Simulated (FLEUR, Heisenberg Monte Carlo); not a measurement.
# Anisotropy, exchange couplings and Dzyaloshinskii–Moriya interaction of 1 ML Mn on Ru(0001), fcc site, 2 substrate layers with FLEUR, part 2 of 2

Wanted: anisotropy, exchange couplings and Dzyaloshinskii–Moriya interaction for 1 ML Mn on Ru(0001), fcc site, 2 substrate layers, with the cost of each step.

FLEUR MaX-R8.1; LDA (VWN); all-electron FLAPW film, Dirac cores, scalar-relativistic bands.

So far. Step 2 (Reference state): After 98 cycles the largest moment stands at 2.96 μB.

## Step 6: Monte Carlo

Classical unit spins on 24×24×1 cells (576 spins), 42 couplings a spin. Heat-bath moves, cooled from random spins, 300 sweeps to settle and 800 measured at each temperature, averaged over 4 runs.

It took 6.4 s on 4 threads of Intel Xeon Platinum 8488C (Sapphire Rapids), shared host; 26 s of CPU time.

| T (K) | net moment | heat capacity (k_B a spin) |
| --- | --- | --- |
| 245 | 0.01 | 1.07 |
| 327 | 0.01 | 1.08 |
| 409 | 0.01 | 1.07 |
| 491 | 0.01 | 1.19 |
| 572 | 0.01 | 1.33 |
| 654 | 0.01 | 1.33 |
| 736 | 0.02 | 1.62 |
| 818 | 0.02 | 1.81 |
| 899 | 0.02 | 2.15 |
| 981 | 0.02 | 1.59 |
| 1063 | 0.02 | 1.13 |
| 1145 | 0.02 | 0.89 |
| 1226 | 0.02 | 0.77 |
| 1308 | 0.02 | 0.58 |
| 1390 | 0.02 | 0.53 |
| 1472 | 0.02 | 0.46 |
| 1553 | 0.02 | 0.39 |
| 1635 | 0.02 | 0.35 |
| 1717 | 0.02 | 0.30 |

The cooled spins do not end in the run's own pattern, so only the heat capacity marks where order grows.

## Step 7: Chiral energy of spirals

Without an inversion centre the two senses of rotation can differ in energy; q and −q test that.

Flat spirals are solved without spin–orbit coupling, which is then added to first order for three rotation axes. The k list dmi (kpts.xml, not shown) is a Γ-centred 20×20×1 mesh.

The input, inp.xml:

```
<?xml version="1.0" encoding="UTF-8" standalone="no"?>
<fleurInput fleurInputVersion="0.39">
   <comment>
      MnRu2
   </comment>
   <calculationSetup>
      <cutoffs Kmax="3.24" Gmax="9.7" GmaxXC="9.7" numbands="0"/>
      <scfLoop itmax="1" minDistance="0.00002" maxIterBroyd="8" imix="Anderson" alpha="0.03" precondParam="0.0" spinf="2.0" sdNocoIR="T"/>
      <coreElectrons ctail="F" frcor="F" kcrel="0" coretail_lmax="0"/>
      <xcFunctional name="vwn" relativisticCorrections="F"/>
      <magnetism jspins="2" l_noco="T" l_ss="T">
         <qss>0.0 0.0 0.0</qss>
         <mtNocoParams l_mperp="F" l_mtNocoPot="F" l_relaxSQA="F" mag_mixing_scheme="0" mix_RelaxWeightOffD="1.0" l_constrained="F" mix_constr="1.0"/>
         <sourceFreeMag l_sourceFree="F" l_scaleMag="F" mag_scale="1.0"/>
      </magnetism>
      <soc l_soc="F" theta="0.0" phi="0.0" spav="T"/>
      <expertModes spex="0" secvar="F"/>
      <geometryOptimization l_f="F" forcealpha="1.0" forcemix="BFGS" epsdisp="0.00001" epsforce="0.00001"/>
      <ldaU l_linMix="F" mixParam="0.05" spinf="1.0"/>
   </calculationSetup>
   <cell>
      <bzIntegration valenceElectrons="43.0" mode="hist" fermiSmearingEnergy="0.00293995">
         <kPointListSelection listName="dmi"/>
         <xi:include xmlns:xi="http://www.w3.org/2001/XInclude" href="kpts.xml"> </xi:include>
      </bzIntegration>
      <xi:include xmlns:xi="http://www.w3.org/2001/XInclude" href="sym.xml"> </xi:include>
      <filmLattice scale="1.0" dVac="13.53" dTilda="16.03">
         <bravaisMatrixFilm>
            <row-1>    5.1132214524806576    -0.0000001170874307</row-1>
            <row-2>   -2.5566106248470737     4.4281797315674236</row-2>
         </bravaisMatrixFilm>
         <vacuumEnergyParameters vacuum="1" spinUp="-.25" spinDown="-.25"/>
         <vacuumEnergyParameters vacuum="2" spinUp="-.25" spinDown="-.25"/>
      </filmLattice>
   </cell>
   <atomSpecies>
      <species name="Ruthenium (Ru)" element="Ru" atomicNumber="44">
         <mtSphere radius="2.35" gridPoints="777" logIncrement="0.016"/>
         <atomicCutoffs lmax="12" lnonsphr="8"/>
         <electronConfig flipSpins="F">
            <coreConfig>(1s1/2) (2s1/2) (2p1/2) (2p3/2) (3s1/2) (3p1/2) (3p3/2) (4s1/2) (3d3/2) (3d5/2)</coreConfig>
            <valenceConfig>(4p1/2) (4p3/2) (5s1/2) (4d3/2) (4d5/2)</valenceConfig>
            <stateOccupation state="(5s1/2)" spinUp="0.500000" spinDown="0.500000"/>
            <stateOccupation state="(4d3/2)" spinUp="1.400000" spinDown="1.400000"/>
            <stateOccupation state="(4d5/2)" spinUp="2.100000" spinDown="2.100000"/>
         </electronConfig>
         <energyParameters s="5" p="5" d="4" f="4"/>
         <lo type="SCLO" l="1" n="4" eDeriv="0"/>
      </species>
      <species name="Manganese 3.500" element="Mn" atomicNumber="25">
         <mtSphere radius="2.35" gridPoints="777" logIncrement="0.016"/>
         <atomicCutoffs lmax="12" lnonsphr="8"/>
         <electronConfig flipSpins="F">
            <coreConfig>(1s1/2) (2s1/2) (2p1/2) (2p3/2)</coreConfig>
            <valenceConfig>(3s1/2) (3p1/2) (3p3/2) (4s1/2) (3d3/2) (3d5/2)</valenceConfig>
            <stateOccupation state="(3d3/2)" spinUp="1.25" spinDown="0.75"/>
            <stateOccupation state="(3d5/2)" spinUp="3.0" spinDown="0.0"/>
         </electronConfig>
         <energyParameters s="4" p="4" d="3" f="4"/>
         <lo type="SCLO" l="0" n="3" eDeriv="0"/>
         <lo type="SCLO" l="1" n="3" eDeriv="0"/>
      </species>
   </atomSpecies>
   <atomGroups>
      <atomGroup species="Ruthenium (Ru)">
         <filmPos label="                   1">.0000000000 .0000000000 -4.0136719816</filmPos>
         <force calculate="T" relaxXYZ="TTT"/>
         <nocoParams  alpha="0.0" beta="1.5707963"/>
      </atomGroup>
      <atomGroup species="Ruthenium (Ru)">
         <filmPos label="                   2">-1.000/3.000 1.000/3.000 .0321386179</filmPos>
         <force calculate="T" relaxXYZ="TTT"/>
         <nocoParams  alpha="0.0" beta="1.5707963"/>
      </atomGroup>
      <atomGroup species="Manganese 3.500">
         <filmPos label="                   3">1.000/3.000 -1.000/3.000 4.0136719816</filmPos>
         <force calculate="T" relaxXYZ="TTT"/>
         <nocoParams  alpha="0.0" beta="1.5707963"/>
      </atomGroup>
   </atomGroups>
   <output dos="F" band="F" slice="F">
      <bandDOS minEnergy="-.5*Htr" maxEnergy="0.5*Htr" sigma="0.015" storeEVData="T"/>
      <plotting iplot="0" polar="F">
         <plot TwoD="T" vec1="  1.0  0.0  0.0" vec2="  0.0  1.0  0.0" vec3="  0.0  0.0  1.0" zero="  0.0  0.0 -0.5" file="plot"/>
      </plotting>
      <moessbauerParams electricFieldGradient="F" isomerShift="F" coreHyperfine="F" valenceHyperfine="F"/>
   </output>
   <forceTheorem>
      <DMI theta="0.0 1.5707963 1.5707963" phi="0.0 0.0 1.5707963">
      <qVectors>
         <q>0.00000000 0.00000000 0.00000000</q>
         <q>0.24999998 0.00000002 0.00000000</q>
         <q>-0.24999998 -0.00000002 -0.00000000</q>
         <q>0.49999996 0.00000005 0.00000000</q>
         <q>0.41666664 0.16666673 0.00000000</q>
         <q>0.33333331 0.33333341 0.00000000</q>
         <q>0.16666665 0.16666670 0.00000000</q>
      </qVectors>
      </DMI>
   </forceTheorem>
</fleurInput>
```

Command:

```sh
OMP_NUM_THREADS=1 mpirun -n 4 fleur_MPI -warn_only > fleur.log
```

Output:

```text
[banner, memory and clock lines left out]
Welcome to FLEUR        (www.flapw.de)
      MaX-Release 8.1          (www.max-centre.eu)
 qss = 0 ; not a spin-spiral!

 ========== k-point set info ==========
 Selected k-point list: dmi
 k-point list type: mesh
 0 x 0 x 0
 Number of k points: 400

 [... set-up left out ...]
 ********************************************************************
 Run finished successfully
 Stop message:
   Forcetheorem DMI
 ********************************************************************

--- out.xml (force theorem) ---
<Forcetheorem_DMI qPoints="7" ef="1" Angles="3" units="Htr">
            <Entry q="1" ef-shift="0.00000" ev-sum="-44.45813921"/>
            <allAtoms q="1" ef-shift="0.00000" theta="0.00000000" phi="3.14159265" H_so="0.00000000"/>
            <allAtoms q="1" ef-shift="0.00000" theta="-1.57079630" phi="3.14159265" H_so="0.00000000"/>
            <allAtoms q="1" ef-shift="0.00000" theta="-1.57079630" phi="4.71238895" H_so="0.00000000"/>
            <Entry q="2" ef-shift="0.00000" ev-sum="-44.46617126"/>
            <allAtoms q="2" ef-shift="0.00000" theta="0.00000000" phi="3.14159265" H_so="0.00000000"/>
            <allAtoms q="2" ef-shift="0.00000" theta="-1.57079630" phi="3.14159265" H_so="0.00003846"/>
            <allAtoms q="2" ef-shift="0.00000" theta="-1.57079630" phi="4.71238895" H_so="-0.00006661"/>
            <Entry q="3" ef-shift="0.00000" ev-sum="-44.46617126"/>
            <allAtoms q="3" ef-shift="0.00000" theta="0.00000000" phi="3.14159265" H_so="0.00000000"/>
            <allAtoms q="3" ef-shift="0.00000" theta="-1.57079630" phi="3.14159265" H_so="-0.00003846"/>
            <allAtoms q="3" ef-shift="0.00000" theta="-1.57079630" phi="4.71238895" H_so="0.00006661"/>
            <Entry q="4" ef-shift="0.00000" ev-sum="-44.47005444"/>
            <allAtoms q="4" ef-shift="0.00000" theta="0.00000000" phi="3.14159265" H_so="0.00000000"/>
            <allAtoms q="4" ef-shift="0.00000" theta="-1.57079630" phi="3.14159265" H_so="-0.00000355"/>
            <allAtoms q="4" ef-shift="0.00000" theta="-1.57079630" phi="4.71238895" H_so="0.00000615"/>
            <Entry q="5" ef-shift="0.00000" ev-sum="-44.47011629"/>
            <allAtoms q="5" ef-shift="0.00000" theta="0.00000000" phi="3.14159265" H_so="0.00004986"/>
            <allAtoms q="5" ef-shift="0.00000" theta="-1.57079630" phi="3.14159265" H_so="-0.00004331"/>
            <allAtoms q="5" ef-shift="0.00000" theta="-1.57079630" phi="4.71238895" H_so="-0.00002036"/>
            <Entry q="6" ef-shift="0.00000" ev-sum="-44.47047151"/>
            <allAtoms q="6" ef-shift="0.00000" theta="0.00000000" phi="3.14159265" H_so="0.00002755"/>
            <allAtoms q="6" ef-shift="0.00000" theta="-1.57079630" phi="3.14159265" H_so="0.00000007"/>
            <allAtoms q="6" ef-shift="0.00000" theta="-1.57079630" phi="4.71238895" H_so="-0.00000004"/>
            <Entry q="7" ef-shift="0.00000" ev-sum="-44.46685904"/>
            <allAtoms q="7" ef-shift="0.00000" theta="0.00000000" phi="3.14159265" H_so="0.00005462"/>
            <allAtoms q="7" ef-shift="0.00000" theta="-1.57079630" phi="3.14159265" H_so="0.00004267"/>
            <allAtoms q="7" ef-shift="0.00000" theta="-1.57079630" phi="4.71238895" H_so="-0.00002464"/>
         </Forcetheorem_DMI>
```

Elapsed: 2.6 min, on 4 MPI ranks; peak memory 1 GiB; 10 min of CPU time.

First order in the spin-orbit coupling, flat spirals. Spin orbit energy of spirals, by row:

| q1 | q2 | q3 | qx (Å⁻¹) | qy | qz | rotation axis z (meV a cell) | axis x | axis y |
| --- | --- | --- | --- | --- | --- | --- | --- | --- |
| 0 | 0 | 0 | 0 | 0 | 0 | 0 | 0 | 0 |
| 0.25 | 0 | 0 | 0.5805 | 0.3352 | 0 | 0 | 1.047 | -1.813 |
| -0.25 | 0 | 0 | -0.5805 | -0.3352 | 0 | 0 | -1.047 | 1.813 |
| 0.5 | 0 | 0 | 1.161 | 0.6703 | 0 | 0 | -0.0966 | 0.1673 |
| 0.4167 | 0.1667 | 0 | 0.9675 | 1.006 | 0 | 1.357 | -1.179 | -0.554 |
| 0.3333 | 0.3333 | 0 | 0.774 | 1.341 | 0 | 0.7497 | 0.001905 | -0.001088 |
| 0.1667 | 0.1667 | 0 | 0.387 | 0.6703 | 0 | 1.486 | 1.161 | -0.6705 |

Parts of the atoms at the smallest wavevector:

| atom | rotation axis z (meV) | axis x | axis y |
| --- | --- | --- | --- |
| Ru1 | 0 | -0.3026 | 0.5238 |
| Ru2 | 0 | 0.6332 | -1.097 |
| Mn3 | 0 | 0.7157 | -1.239 |

## Step 8: A faulty input

An input with a fault is tried, to see how the program answers.

The input, inp.xml:

```
<?xml version="1.0" encoding="UTF-8" standalone="no"?>
<fleurInput fleurInputVersion="0.39">
   <comment>
      MnRu2
   </comment>
   <calculationSetup>
      <cutoffs Kmax="3.24" Gmax="9.7" GmaxXC="9.7" numbands="0"/>
      <scfLoop itmax="60" minDistance="0.00002" maxIterBroyd="8" imix="Anderson" alpha="0.03" precondParam="0.0" spinf="2.0" sdNocoIR="T"/>
      <coreElectrons ctail="T" frcor="F" kcrel="0" coretail_lmax="0"/>
      <xcFunctional name="vwn" relativisticCorrections="F"/>
      <magnetism jspins="1" l_noco="T"/>
      <soc l_soc="F" theta="0.0" phi="0.0" spav="F"/>
      <expertModes spex="0" secvar="F"/>
      <geometryOptimization l_f="F" forcealpha="1.0" forcemix="BFGS" epsdisp="0.00001" epsforce="0.00001"/>
      <ldaU l_linMix="F" mixParam="0.05" spinf="1.0"/>
   </calculationSetup>
   <cell>
      <bzIntegration valenceElectrons="43.0" mode="hist" fermiSmearingEnergy="0.00293995">
         <kPointListSelection listName="default-1"/>
         <xi:include xmlns:xi="http://www.w3.org/2001/XInclude" href="kpts.xml"> </xi:include>
      </bzIntegration>
      <xi:include xmlns:xi="http://www.w3.org/2001/XInclude" href="sym.xml"> </xi:include>
      <filmLattice scale="1.0" dVac="13.53" dTilda="16.03">
         <bravaisMatrixFilm>
            <row-1>    5.1132214524806576    -0.0000001170874307</row-1>
            <row-2>   -2.5566106248470737     4.4281797315674236</row-2>
         </bravaisMatrixFilm>
         <vacuumEnergyParameters vacuum="1" spinUp="-.25" spinDown="-.25"/>
         <vacuumEnergyParameters vacuum="2" spinUp="-.25" spinDown="-.25"/>
      </filmLattice>
   </cell>
   <atomSpecies>
      <species name="Ruthenium (Ru)" element="Ru" atomicNumber="44">
         <mtSphere radius="2.35" gridPoints="777" logIncrement="0.016"/>
         <atomicCutoffs lmax="12" lnonsphr="8"/>
         <electronConfig flipSpins="F">
            <coreConfig>(1s1/2) (2s1/2) (2p1/2) (2p3/2) (3s1/2) (3p1/2) (3p3/2) (4s1/2) (3d3/2) (3d5/2)</coreConfig>
            <valenceConfig>(4p1/2) (4p3/2) (5s1/2) (4d3/2) (4d5/2)</valenceConfig>
            <stateOccupation state="(5s1/2)" spinUp="0.500000" spinDown="0.500000"/>
            <stateOccupation state="(4d3/2)" spinUp="1.400000" spinDown="1.400000"/>
            <stateOccupation state="(4d5/2)" spinUp="2.100000" spinDown="2.100000"/>
         </electronConfig>
         <energyParameters s="5" p="5" d="4" f="4"/>
         <lo type="SCLO" l="1" n="4" eDeriv="0"/>
      </species>
      <species name="Manganese 3.500" element="Mn" atomicNumber="25">
         <mtSphere radius="2.35" gridPoints="777" logIncrement="0.016"/>
         <atomicCutoffs lmax="12" lnonsphr="8"/>
         <electronConfig flipSpins="F">
            <coreConfig>(1s1/2) (2s1/2) (2p1/2) (2p3/2)</coreConfig>
            <valenceConfig>(3s1/2) (3p1/2) (3p3/2) (4s1/2) (3d3/2) (3d5/2)</valenceConfig>
            <stateOccupation state="(3d3/2)" spinUp="1.25" spinDown="0.75"/>
            <stateOccupation state="(3d5/2)" spinUp="3.0" spinDown="0.0"/>
         </electronConfig>
         <energyParameters s="4" p="4" d="3" f="4"/>
         <lo type="SCLO" l="0" n="3" eDeriv="0"/>
         <lo type="SCLO" l="1" n="3" eDeriv="0"/>
      </species>
   </atomSpecies>
   <atomGroups>
      <atomGroup species="Ruthenium (Ru)">
         <filmPos label="                   1">.0000000000 .0000000000 -4.0136719816</filmPos>
         <force calculate="T" relaxXYZ="TTT"/>
      </atomGroup>
      <atomGroup species="Ruthenium (Ru)">
         <filmPos label="                   2">-1.000/3.000 1.000/3.000 .0321386179</filmPos>
         <force calculate="T" relaxXYZ="TTT"/>
      </atomGroup>
      <atomGroup species="Manganese 3.500">
         <filmPos label="                   3">1.000/3.000 -1.000/3.000 4.0136719816</filmPos>
         <force calculate="T" relaxXYZ="TTT"/>
      </atomGroup>
   </atomGroups>
   <output dos="F" band="F" slice="F">
      <bandDOS minEnergy="-.5*Htr" maxEnergy="0.5*Htr" sigma="0.015" storeEVData="T"/>
      <plotting iplot="0" polar="F">
         <plot TwoD="T" vec1="  1.0  0.0  0.0" vec2="  0.0  1.0  0.0" vec3="  0.0  0.0  1.0" zero="  0.0  0.0 -0.5" file="plot"/>
      </plotting>
      <moessbauerParams electricFieldGradient="F" isomerShift="F" coreHyperfine="F" valenceHyperfine="F"/>
   </output>
</fleurInput>
```

The input, crystal.txt:

```
MnRu2
&input film=T cartesian=F /
2.70580026699  -0.00000006196  0.00000000000
-1.35290007984  2.34329179976  0.00000000000
0.00000000000  0.00000000000  1.00000000000
1.8897261246
1.0 1.0 1.0

3
44 0.00000000000  0.00000000000  -4.01367198163
44 0.66666666667  0.33333333333  0.03213861786
25 0.33333333333  0.66666666667  4.01367198163 : 3.500

&kpt div1=14 div2=14 div3=1 gamma=T /
```

Command:

```sh
OMP_NUM_THREADS=1 inpgen -f crystal.txt > inpgen.log  # inp.xml is then edited as shown
OMP_NUM_THREADS=1 mpirun -n 4 fleur_MPI > fleur.log
```

Output:

```text
Welcome to FLEUR        (www.flapw.de)
      MaX-Release 8.1          (www.max-centre.eu)
**************FLEUR-Error*****************
Error message: l_noco=T requires jspins=2
Error occurred in subroutine: fleurinput_postprocess
Error from PE:0/4
*****************************************

Memory (rank 0): 0.031 GB (peak 0.029 GB)
```

Elapsed: 2.6 s, on 4 MPI ranks; peak memory 0.22 GiB.

The program refused the input before any cycle.

The program's message: “l_noco=T requires jspins=2”

The fault in the input: non-collinear spins with one spin channel.

Non-collinear spins need jspins = 2.

## Step 9: Results

- reference state, unstable against spirals: ferromagnetic, with opposed induced moments
- largest sphere moment: 2.96 μB
- easy direction of those tried: the plane normal to z
- energy along x less z, force theorem: -0.637 meV a primitive cell
- J, nearest shell (E = −Σ J e·e, ordered pairs): -51.2 meV
- ordering temperature, mean field: 1635 K
- heat-capacity peak in Monte Carlo, interpolated: 874 K
- largest chiral energy (length of the three axes' vector): 2.09 meV a cell
- chiral energy over |q| at the smallest q, (0.581, 0.335, 0) 1/Å: 3.12 meV Å a cell, for the axis (0.5, -0.87, 0)

In words: By the force theorem the moments prefer the plane normal to z, with no direction in it resolved; shape anisotropy is not in it, and in a film it favours the plane. It is not shown converged in the mesh. It belongs to the typed state, which is not the lowest. A rotation at q = (0.333, 0.333, 0) lowers the energy, so by its own couplings the state is not the lowest. The couplings rotate rigid moments in a frozen potential; induced moments turn with the spiral and are folded in. Far couplings hang on the mesh, in metals near ones too. Monte Carlo puts the peak at 0.53 of the mean-field temperature; besides fluctuations, rival orders and the fit of the order to the finite box enter that ratio. On cooling the model does not settle into the pattern of the DFT state; its strongest order lies at q = (0.333, 0.333, 0). Isotropic couplings in two dimensions do not order above 0 K (Mermin–Wagner): the mean-field value is only a scale of the couplings, and the Monte Carlo peak marks a crossover of the finite box. Rows at the zone's boundary need not be chiral and are not counted. At the smallest wavevector the energy changes sign with q, so one sense of rotation is favoured there. One point gives no true slope, and the favoured sense can change along the path. Signs follow the program's convention and were not checked against another code. At that wavevector the atoms with little moment give -0.57 meV of the -1.81 meV for the rotation axis y; single atoms give up to 1.24 meV, and the mesh was not tested. The state was typed, and no other order was converged beside it, so it need not be the ground state. A substrate of 2 unrelaxed layers is a model; thickness and relaxation can move these numbers.

[Logs and program files are shortened in this print: banners, set-up blocks, solver, clock and traceback lines can be left out without a mark of their own.]

[Logs are printed without paths, hosts, clocks, repeated set-up lines and the standing remarks that a program may print on its own settings, such as how far it seeks lower states.]

[Hosts, paths, dates, database ids (printed as entryN), source tags and the programs' standing remarks are cut or masked in the printed files.]

[Where a cell is said to come from a database of computed structures, the database is the Materials Project.]
